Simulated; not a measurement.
## Magnetoresistance across the layers: Cu(110) / 2 Ni(110) / 7 Cu(110) / 2 Ni(110) / Cu(110)

Aim: conductance with parallel and antiparallel films against the spacer's thickness, first Cu(110) / 2 Ni(110) / 7 Cu(110) / 2 Ni(110) / Cu(110).

Program: an electronic-structure code. Level of theory: plane-wave DFT, PBE, PAW files, collinear spin; ballistic transport by layer matching (Landauer), zero bias; PAW set soft_1. Results are calculated unless marked as measured.

This is a report of a sequence of runs, with most program output left out.

## (1) The structure

The cell holds 24 atoms: 20 Cu and 4 Ni. Its edges and angles: a = 2.556 Å, b = 3.615 Å, c = 30.298 Å, α = 90.0°, β = 90.0°, γ = 90.0°. It derives from Cu and Ni. Regions: lead, 13 atoms (13 Cu); films, 11 atoms (4 Ni and 7 Cu). The structure is stacked along c, and the current runs across the ab planes.

## (2) Parallel, 7-layer spacer

Two magnetic films with parallel starting moments sit in the lead. A narrow smearing and a dense mesh are used since the coupling energy is a small difference of large numbers. Energies from -0.27 to 0.27 eV in steps of 0.036 eV cover the slope of the Fermi function at 300 K, so the program can form a conductance.

input.yaml reads:

```yaml
crystal:
  lattice:
    - [2.5561627297, 0.0, 0.0]
    - [0.0, 3.61496, 0.0]
    - [0.0, 0.0, 30.2976710383]
  atoms:
    - { symbol: Cu, position: [0.0, 0.0, 0.0210920728] }
    - { symbol: Cu, position: [0.5, 0.5, 0.0632762183] }
    - { symbol: Cu, position: [0.0, 0.0, 0.1054603639] }
    - { symbol: Cu, position: [0.5, 0.5, 0.1476445094] }
    - { symbol: Cu, position: [0.0, 0.0, 0.189828655] }
    - { symbol: Cu, position: [0.5, 0.5, 0.2320128005] }
    - { symbol: Ni, position: [0.0, 0.0, 0.2726445094], spin: 1.0 }
    - { symbol: Ni, position: [0.5, 0.5, 0.3117237817], spin: 1.0 }
    - { symbol: Cu, position: [0.0, 0.0, 0.3523554906] }
    - { symbol: Cu, position: [0.5, 0.5, 0.3945396361] }
    - { symbol: Cu, position: [0.0, 0.0, 0.4367237817] }
    - { symbol: Cu, position: [0.5, 0.5, 0.4789079272] }
    - { symbol: Cu, position: [0.0, 0.0, 0.5210920728] }
    - { symbol: Cu, position: [0.5, 0.5, 0.5632762183] }
    - { symbol: Cu, position: [0.0, 0.0, 0.6054603639] }
    - { symbol: Ni, position: [0.5, 0.5, 0.6460920728], spin: 1.0 }
    - { symbol: Ni, position: [0.0, 0.0, 0.685171345], spin: 1.0 }
    - { symbol: Cu, position: [0.5, 0.5, 0.7258030539] }
    - { symbol: Cu, position: [0.0, 0.0, 0.7679871995] }
    - { symbol: Cu, position: [0.5, 0.5, 0.810171345] }
    - { symbol: Cu, position: [0.0, 0.0, 0.8523554906] }
    - { symbol: Cu, position: [0.5, 0.5, 0.8945396361] }
    - { symbol: Cu, position: [0.0, 0.0, 0.9367237817] }
    - { symbol: Cu, position: [0.5, 0.5, 0.9789079272] }
magnetization:
  spin_polarized: true
kpoints:
  mp_grid: { grid: [16, 12, 1] }
hamiltonian:
  xc: pbe
  pseudopotentials: { kind: paw, paw: { folder: soft_1 } }
scf:
  occupations: { method: fermi_dirac, width: 0.05 }
output:
  transmission:
    leads: [[0, 1]]
    kmesh: [18, 14]
    e_range: [-0.27, 0.27]
    de: 0.036
  write_potential: true
  write_density: true
  volumetric_format: npy
```

Command:

```bash
> dft run input.yaml --threads 8 --pin off --max-ram 15360MiB --backend cpu --events-out ev --progress --plain --runs-dir out
```

Run time: 4.2 min. Hardware: 8 threads of Intel Xeon 6975P-C (Granite Rapids), shared host; peak memory 7.7 GiB.

This step gave:

```
free energy                                                                : -155862.4049 eV
energy at zero smearing                                                    : -155862.3513 eV
Fermi energy                                                               : 16.52 eV
magnetization                                                              : 0.6014 μB
absolute magnetization                                                     : 0.7635 μB
cell area                                                                  : 9.240 Å²
step of the lead's potential                                               : 2.1 meV
ballistic conductance of the lead                                          : 1.14e15 S/m²
estimated errors of the lead's conductance                                 : 0, 7.5, 0 % (band edges, k-mesh, distance from neutral)
lead conductance per cell                                                  : 1.363 G₀
conductance of the junction                                                : 7.18e14 S/m²
junction conductance per cell                                              : 0.8564 G₀
estimated errors of the junction's conductance                             : 0, 0, 9.8, 1, 0.3 % (energy step, band edges, k-mesh, leads' steps, distance from neutral)
area resistance that the stack adds (contact term taken off, spin by spin) : 0.4914 fΩ m²
```

Per spin. The transmission, zone mean by energy, zero at the Fermi level:

```csv
energy (eV),T up,T down
-0.270,0.714,0.739
-0.234,0.687,0.713
-0.198,0.739,0.754
-0.162,0.786,0.709
-0.126,0.837,0.721
-0.090,0.882,0.713
-0.054,0.875,0.682
-0.018,0.932,0.743
0.018,0.966,0.782
0.054,0.999,0.815
0.090,1.02,0.864
0.126,1.02,0.889
0.162,1.02,0.947
0.198,1.03,0.977
0.234,1.03,0.989
0.270,1.02,0.984
```

Per spin. The open channels, zone mean by energy, zero at the Fermi level:

```csv
energy (eV),lead up,lead down
-0.270,1.37,1.37
-0.234,1.37,1.37
-0.198,1.35,1.35
-0.162,1.35,1.35
-0.126,1.35,1.35
-0.090,1.35,1.35
-0.054,1.34,1.35
-0.018,1.37,1.37
0.018,1.37,1.37
0.054,1.37,1.37
0.090,1.37,1.37
0.126,1.37,1.37
0.162,1.38,1.38
0.198,1.41,1.41
0.234,1.41,1.41
0.270,1.41,1.41
```

Transmission over k1 and k2. At -0.0180 eV from the Fermi level (the log's summary may quote the solved energy on the other side of it), spin up.

Ten even steps from '_' (0.00) to '@' (1.99):
```
@@++******@@##%%______%%##@@******++
..==----==--**%%==::==%%**--==----==
____----::==++++%%@@%%++++==::----__
____++::========%%%%%%========::++__
____====++==================++====__
____==++======================++==__
____==============================__
____==++======================++==__
____====++==================++====__
____++::========%%%%%%========::++__
____----::==++++%%@@%%++++==::----__
..==----==--**%%==::==%%**--==----==
@@++******@@##%%______%%##@@******++
@@@@@@@@@@@@++--______--++@@@@@@@@@@
```
Columns: k1 (b1) from -0.5 to 0.444; rows upwards: k2 (b2) from -0.5 to 0.429.

Open channels over k1 and k2. At -0.0180 eV from the Fermi level (the log's summary may quote the solved energy on the other side of it), spin up.

Values, 14 rows by 16 columns, each cell a mean:
```
2.00 2.00 2.00 2.00 2.00 2.00 2.00 0.22 0.00 0.44 2.00 2.00 2.00 2.00 2.00 2.00
1.89 1.00 1.00 1.44 2.00 2.00 2.00 2.00 2.00 2.00 2.00 2.00 2.00 1.33 1.00 1.00
1.89 1.00 1.00 1.00 1.00 1.67 2.00 2.00 2.00 2.00 2.00 1.56 1.00 1.00 1.00 1.00
1.89 1.00 1.00 1.00 1.00 1.00 1.78 2.00 2.00 2.00 1.67 1.00 1.00 1.00 1.00 1.00
1.89 1.00 1.00 1.00 1.00 1.00 1.00 1.00 1.00 1.00 1.00 1.00 1.00 1.00 1.00 1.00
1.89 1.00 1.00 1.00 1.00 1.00 1.00 1.00 1.00 1.00 1.00 1.00 1.00 1.00 1.00 1.00
1.89 1.00 1.00 1.00 1.00 1.00 1.00 1.00 1.00 1.00 1.00 1.00 1.00 1.00 1.00 1.00
1.89 1.00 1.00 1.00 1.00 1.00 1.00 1.00 1.00 1.00 1.00 1.00 1.00 1.00 1.00 1.00
1.89 1.00 1.00 1.00 1.00 1.00 1.00 1.00 1.00 1.00 1.00 1.00 1.00 1.00 1.00 1.00
1.89 1.00 1.00 1.00 1.00 1.00 1.78 2.00 2.00 2.00 1.67 1.00 1.00 1.00 1.00 1.00
1.89 1.00 1.00 1.00 1.00 1.67 2.00 2.00 2.00 2.00 2.00 1.56 1.00 1.00 1.00 1.00
1.89 1.00 1.00 1.44 2.00 2.00 2.00 2.00 2.00 2.00 2.00 2.00 2.00 1.33 1.00 1.00
2.00 2.00 2.00 2.00 2.00 2.00 2.00 0.22 0.00 0.44 2.00 2.00 2.00 2.00 2.00 2.00
2.00 2.00 2.00 2.00 2.00 2.00 2.00 0.22 0.00 0.44 2.00 2.00 2.00 2.00 2.00 2.00
```
Columns: k1 (b1) from -0.5 to 0.444; rows upwards: k2 (b2) from -0.5 to 0.429.

The lead's potential steps by 2.1 meV from period to period, small in itself. The program estimates the junction's conductance to 9.8 % from the k-mesh, 0.3 % from the leads' distance from neutral and 1 % from their steps.

By hand: 1/G − 1/G_lead = 1/0.7181 − 1/1.143 = 0.518 fΩ m² with G in 10¹⁵ S/m²; the program, which takes the two spins apart, gives 0.491.

## (3) Antiparallel, 7-layer spacer, alignment antiparallel

The second film's moments are reversed.

Edit input.yaml of step 2 so:

```diff
@@ -21,4 +21,4 @@
     - { symbol: Cu, position: [0.0, 0.0, 0.6054603639] }
-    - { symbol: Ni, position: [0.5, 0.5, 0.6460920728], spin: 1.0 }
-    - { symbol: Ni, position: [0.0, 0.0, 0.685171345], spin: 1.0 }
+    - { symbol: Ni, position: [0.5, 0.5, 0.6460920728], spin: -1.0 }
+    - { symbol: Ni, position: [0.0, 0.0, 0.685171345], spin: -1.0 }
     - { symbol: Cu, position: [0.5, 0.5, 0.7258030539] }
@@ -48 +48,2 @@
   volumetric_format: npy
+  elf: true
```

It took 6.4 min on 8 threads; peak memory 7.9 GiB.

Numbers from this step:

| Item | Value |
| --- | --- |
| free energy | -155862.4048 eV |
| energy at zero smearing | -155862.3510 eV |
| absolute magnetization | 0.7152 μB |
| step of the lead's potential | 2 meV |
| conductance of the junction | 6.75e14 S/m² |
| junction conductance per cell | 0.8055 G₀ |
| estimated errors of the junction's conductance | 0.1, 0, 11.1, 1, 0.2 % (energy step, band edges, k-mesh, leads' steps, distance from neutral) |
| area resistance that the stack adds (contact term taken off, spin by spin) | 0.6057 fΩ m² |

Per spin. Table of transmission, zone mean, T up = T down by energy, zero at the Fermi level:

```csv
energy (eV),"transmission, zone mean, T up = T down"
-0.270,0.648
-0.234,0.621
-0.198,0.659
-0.162,0.712
-0.126,0.718
-0.090,0.748
-0.054,0.753
-0.018,0.791
0.018,0.814
0.054,0.860
0.090,0.912
0.126,0.951
0.162,0.978
0.198,0.993
0.234,0.996
0.270,0.995
```

Transmission over k1 and k2. At -0.0180 eV from the Fermi level (the log's summary may quote the solved energy on the other side of it), spin up.

Ten even steps from '_' (0.00) to '@' (1.99):
```
..==++##**@@****______****@@**##++==
____--::==--++++--::--++++--==::--__
____==--..==++==++@@++==++==..--==__
______..==========%%==========..____
____..==++==================++==..__
____..++======================++..__
____--==========------==========--__
____..++======================++..__
____..==++==================++==..__
______..==========%%==========..____
____==--..==++==++@@++==++==..--==__
____--::==--++++--::--++++--==::--__
..==++##**@@****______****@@**##++==
@@++@@@@@@@@====______====@@@@@@@@++
```
Columns: k1 (b1) from -0.5 to 0.444; rows upwards: k2 (b2) from -0.5 to 0.429.

Transmission over k1 and k2. At -0.0180 eV from the Fermi level (the log's summary may quote the solved energy on the other side of it), spin down.

Values, 14 rows by 16 columns, each cell a mean:
```
0.44 0.86 1.18 1.33 1.64 1.57 1.31 0.14 0.00 0.29 1.31 1.64 1.55 1.35 1.13 0.83
0.01 0.19 0.66 0.74 0.77 0.94 1.07 0.82 0.49 0.85 1.08 0.89 0.81 0.70 0.68 0.12
0.00 0.22 0.90 0.57 0.61 0.95 0.89 1.13 1.84 1.10 0.90 0.94 0.55 0.62 0.92 0.11
0.00 0.00 0.10 0.56 0.94 0.98 0.95 0.98 1.57 0.97 0.95 0.98 0.93 0.49 0.06 0.00
0.05 0.09 0.55 0.97 0.98 0.95 0.89 0.88 0.88 0.88 0.90 0.96 0.99 0.97 0.48 0.05
0.00 0.09 0.56 0.99 0.94 0.87 0.83 0.82 0.82 0.82 0.83 0.88 0.95 0.99 0.49 0.05
0.02 0.27 0.83 0.97 0.92 0.85 0.81 0.79 0.79 0.80 0.81 0.86 0.93 0.98 0.80 0.21
0.00 0.09 0.56 0.99 0.94 0.87 0.83 0.82 0.82 0.82 0.83 0.88 0.95 0.99 0.49 0.05
0.05 0.09 0.55 0.97 0.98 0.95 0.89 0.88 0.88 0.88 0.90 0.96 0.99 0.97 0.48 0.05
0.00 0.00 0.10 0.56 0.94 0.98 0.95 0.98 1.57 0.97 0.95 0.98 0.93 0.49 0.06 0.00
0.00 0.22 0.90 0.57 0.61 0.95 0.89 1.13 1.84 1.10 0.90 0.94 0.55 0.62 0.92 0.11
0.01 0.19 0.66 0.74 0.77 0.94 1.07 0.82 0.49 0.85 1.08 0.89 0.81 0.70 0.68 0.12
0.44 0.86 1.18 1.33 1.64 1.57 1.31 0.14 0.00 0.29 1.31 1.64 1.55 1.35 1.13 0.83
1.78 1.26 1.88 1.96 1.95 1.29 0.89 0.10 0.00 0.19 0.90 1.40 1.95 1.96 1.86 1.18
```
Columns: k1 (b1) from -0.5 to 0.444; rows upwards: k2 (b2) from -0.5 to 0.429.

Spin density in the ca plane at fractional y = 0.000, with atoms of Cu and Ni within 0.2 Å of it.

Ten even steps from '0' (-0.51 e/Å³) to '9' (0.02 e/Å³), each cell a mean:
```
99999999999999999999999999737999999999999999
99999999999999999999999999989999999999999999
99999999999999999999999999999999999999999999
99999999999999999999999999999999999999999999
99999999999999999999999999999999999999999999
99999999999999999999999999999999999999999999
99999999999999999999999999858999999999999999
99999999999999999999999999606999999999999999
```
Columns run along c (16.0 Å, from fractional 0.36 to 0.89 of the cell), rows up along a (2.6 Å). Atoms in or near the plane, at fractional coordinates: Cu at (0.44, 0.00), Cu at (0.52, 0.00), Cu at (0.61, 0.00), Ni at (0.69, 0.00), Cu at (0.77, 0.00), Cu at (0.85, 0.00).

Electrostatic potential energy in the ca plane at fractional y = 0.000, with atoms of Cu and Ni within 0.2 Å of it. With pseudopotentials it is smooth inside the atoms' cores, unlike the true potential.

Values in eV, 5 rows by 16 columns, each cell a mean:
```
-21   9 -39   6 -15 -25  11 -38   2   3   3   7 -39   8 -19 -22
  9  17   3  16  10   7  17   4  16  10  10  17   3  17   9   8
 16  19  15  18  17  16  19  15  18  17  17  19  15  19  17  16
 -2  15 -13  13   1  -4  15 -12  11   4   4  14 -13  14  -1  -2
-29   6 -49   2 -22 -33   8 -47  -2   5   6   3 -49   5 -26 -30
```
Columns run along c (16.0 Å, from fractional 0.36 to 0.89 of the cell; values clipped at the 3rd and 97th percentile), rows up along a (2.6 Å). Atoms in or near the plane, at fractional coordinates: Cu at (0.44, 0.00), Cu at (0.52, 0.00), Cu at (0.61, 0.00), Ni at (0.69, 0.00), Cu at (0.77, 0.00), Cu at (0.85, 0.00).

ELF in the ca plane at fractional y = 0.000, with atoms of Cu and Ni within 0.2 Å of it. It is the smooth field of the valence electrons, not physical close to the nuclei.

Values, 5 rows by 16 columns, each cell a mean:
```
0.23 0.19 0.28 0.18 0.21 0.24 0.19 0.28 0.18 0.39 0.39 0.19 0.29 0.19 0.22 0.23
0.18 0.21 0.17 0.21 0.18 0.17 0.21 0.17 0.21 0.19 0.19 0.21 0.17 0.21 0.18 0.18
0.21 0.23 0.20 0.23 0.22 0.21 0.23 0.20 0.23 0.22 0.22 0.23 0.20 0.23 0.21 0.21
0.17 0.20 0.17 0.19 0.17 0.17 0.20 0.17 0.19 0.22 0.22 0.20 0.17 0.20 0.17 0.17
0.30 0.18 0.43 0.18 0.26 0.34 0.18 0.43 0.19 0.49 0.49 0.18 0.43 0.18 0.29 0.31
```
Columns run along c (16.0 Å, from fractional 0.36 to 0.89 of the cell), rows up along a (2.6 Å). Atoms in or near the plane, at fractional coordinates: Cu at (0.44, 0.00), Cu at (0.52, 0.00), Cu at (0.61, 0.00), Ni at (0.69, 0.00), Cu at (0.77, 0.00), Cu at (0.85, 0.00).

The conductance of the junction is 6.8e14 S/m², 5.9 % under the 7.2e14 S/m² of the last finished run, within the error estimates, leads' steps apart, of 9.8 and 11 %.

## (4) Magnetoresistance, 7-layer spacer

This step: plane-wave DFT, PBE, PAW files, collinear spin; ballistic transport by layer matching (Landauer), zero bias; (parallel - antiparallel) / antiparallel conductance; PAW set soft_1.

Numbers from this step:

* parallel: 7.18e14
* antiparallel: 6.75e14
* magnetoresistance: 6.317 %

Parallel films pass 0.718 and antiparallel ones 0.675×10¹⁵ S/m², a magnetoresistance of 6.3 %: one spin passes both films easily only when they are parallel.

## (5) Coupling energy, 7-layer spacer

This step: plane-wave DFT, PBE, PAW files, collinear spin; ballistic transport by layer matching (Landauer), zero bias; (E parallel - E antiparallel) / 2A, printed in mJ/m^2; PAW set soft_1.

Numbers from this step:

```
E parallel less E antiparallel : -2.81e-4 eV
coupling of the two films      : -0.2437 mJ/m²
```

The parallel state lies lower, by 0.28 meV per cell, too little to trust at these settings.

## (6) Parallel, 8-layer spacer, spacer layers 8

The spacer grows to 8 layers, parallel moments first.

This step: plane-wave DFT, PBE, PAW files, collinear spin; ballistic transport by layer matching (Landauer), zero bias; PAW set soft_1.

System of this step: Cu(110) / 2 Ni(110) / 8 Cu(110) / 2 Ni(110) / Cu(110). The cell holds 24 atoms: 20 Cu and 4 Ni. Its edges and angles: a = 2.556 Å, b = 3.615 Å, c = 30.298 Å, α = 90.0°, β = 90.0°, γ = 90.0°. It derives from Cu and Ni. Regions: lead, 12 atoms (12 Cu); films, 12 atoms (4 Ni and 8 Cu). The structure is stacked along c, and the current runs across the ab planes.

Edit input.yaml of step 3 so:

```diff
@@ -21,5 +21,5 @@
     - { symbol: Cu, position: [0.0, 0.0, 0.6054603639] }
-    - { symbol: Ni, position: [0.5, 0.5, 0.6460920728], spin: -1.0 }
-    - { symbol: Ni, position: [0.0, 0.0, 0.685171345], spin: -1.0 }
-    - { symbol: Cu, position: [0.5, 0.5, 0.7258030539] }
+    - { symbol: Cu, position: [0.5, 0.5, 0.6476445094] }
+    - { symbol: Ni, position: [0.0, 0.0, 0.6882762183], spin: 1.0 }
+    - { symbol: Ni, position: [0.5, 0.5, 0.7273554906], spin: 1.0 }
     - { symbol: Cu, position: [0.0, 0.0, 0.7679871995] }
@@ -48,2 +48 @@
   volumetric_format: npy
-  elf: true
```

It took 4.2 min on 8 threads; peak memory 7.7 GiB; 29 min of CPU time.

This step gave:

```
free energy                                                                : -155862.4005 eV
energy at zero smearing                                                    : -155862.3461 eV
magnetization                                                              : 0.6571 μB
absolute magnetization                                                     : 0.8225 μB
step of the lead's potential                                               : 8 meV
estimated errors of the lead's conductance                                 : 0, 7.6, 0 % (band edges, k-mesh, distance from neutral)
lead conductance per cell                                                  : 1.364 G₀
conductance of the junction                                                : 7.25e14 S/m²
junction conductance per cell                                              : 0.8642 G₀
estimated errors of the junction's conductance                             : 0.5, 0, 8.8, 4919, 0.1 % (energy step, band edges, k-mesh, leads' steps, distance from neutral)
area resistance that the stack adds (contact term taken off, spin by spin) : 0.4694 fΩ m²
```

Per spin. The transmission, zone mean by energy, zero at the Fermi level:

```csv
energy (eV),T up,T down
-0.270,0.767,0.852
-0.234,0.759,0.885
-0.198,0.791,0.837
-0.162,0.821,0.786
-0.126,0.848,0.739
-0.090,0.878,0.752
-0.054,0.915,0.686
-0.018,0.987,0.723
0.018,0.992,0.769
0.054,0.994,0.821
0.090,0.981,0.862
0.126,0.987,0.908
0.162,0.987,0.920
0.198,0.994,0.923
0.234,1.00,0.923
0.270,1.02,0.934
```

The conductance of the junction is 7.2e14 S/m², 7.3 % over the 6.8e14 S/m² of the last finished run, within the error estimates, leads' steps apart, of 11 and 8.8 %. The estimate from the leads' steps, 4919 %, is larger still.

## (7) Antiparallel, 8-layer spacer, spacer layers 8, alignment antiparallel

Edit input.yaml of step 6 so:

```diff
@@ -22,4 +22,4 @@
     - { symbol: Cu, position: [0.5, 0.5, 0.6476445094] }
-    - { symbol: Ni, position: [0.0, 0.0, 0.6882762183], spin: 1.0 }
-    - { symbol: Ni, position: [0.5, 0.5, 0.7273554906], spin: 1.0 }
+    - { symbol: Ni, position: [0.0, 0.0, 0.6882762183], spin: -1.0 }
+    - { symbol: Ni, position: [0.5, 0.5, 0.7273554906], spin: -1.0 }
     - { symbol: Cu, position: [0.0, 0.0, 0.7679871995] }
```

The job ended after 6.3 min (8 threads; peak memory 8 GiB; 46 min of CPU time).

This step gave:

```yaml
free_energy: -155862.4003 eV
energy_at_zero_smearing: -155862.3454 eV
absolute_magnetization: 0.7821 μB
step_of_the_lead_s_potential: 8.1 meV
conductance_of_the_junction: 6.80e14 S/m²
junction_conductance_per_cell: 0.8106 G₀
estimated_errors_of_the_junction_s_conductance: 0.1, 0.1, 9.9, 235.6, 0 % (energy step, band edges, k-mesh, leads' steps, distance from neutral)
area_resistance_that_the_stack_adds_contact_term_taken_off_spin_by_spin: 0.5970 fΩ m²
```

Per spin. Transmission, zone mean, T up = T down against energy, zero at the Fermi level:

```csv
energy (eV),"transmission, zone mean, T up = T down"
-0.270,0.746
-0.234,0.715
-0.198,0.731
-0.162,0.751
-0.126,0.754
-0.090,0.761
-0.054,0.741
-0.018,0.777
0.018,0.834
0.054,0.871
0.090,0.912
0.126,0.923
0.162,0.936
0.198,0.945
0.234,0.954
0.270,0.968
```

The conductance of the junction is 6.8e14 S/m², 6.2 % under the 7.2e14 S/m² of the last finished run, within the error estimates, leads' steps apart, of 8.8 and 9.9 %. The estimate from the leads' steps, 236 %, is larger still.

## (8) Magnetoresistance, 8-layer spacer

This step: plane-wave DFT, PBE, PAW files, collinear spin; ballistic transport by layer matching (Landauer), zero bias; (parallel - antiparallel) / antiparallel conductance; PAW set soft_1.

This step gave:

| Quantity | Value |
| --- | --- |
| parallel | 7.25e14 |
| antiparallel | 6.80e14 |
| magnetoresistance | 6.612 % |

Parallel films pass 0.725 and antiparallel ones 0.680×10¹⁵ S/m², a magnetoresistance of 6.6 %: one spin passes both films easily only when they are parallel.

## (9) Coupling energy, 8-layer spacer

This step: plane-wave DFT, PBE, PAW files, collinear spin; ballistic transport by layer matching (Landauer), zero bias; (E parallel - E antiparallel) / 2A, printed in mJ/m^2; PAW set soft_1.

This step gave:

- E parallel less E antiparallel: -7.30e-4 eV
- coupling of the two films: -0.6331 mJ/m²

The parallel state lies lower, by 0.73 meV per cell, too little to trust at these settings.

(Continued in part 2 of 2.)

[Logs are printed without paths, hosts, clocks, repeated set-up lines and the standing remarks that a program may print on its own settings, such as how far it seeks lower states.]

[Hosts, paths, dates, database ids (printed as entryN), source tags and the programs' standing remarks are cut or masked in the printed files.]
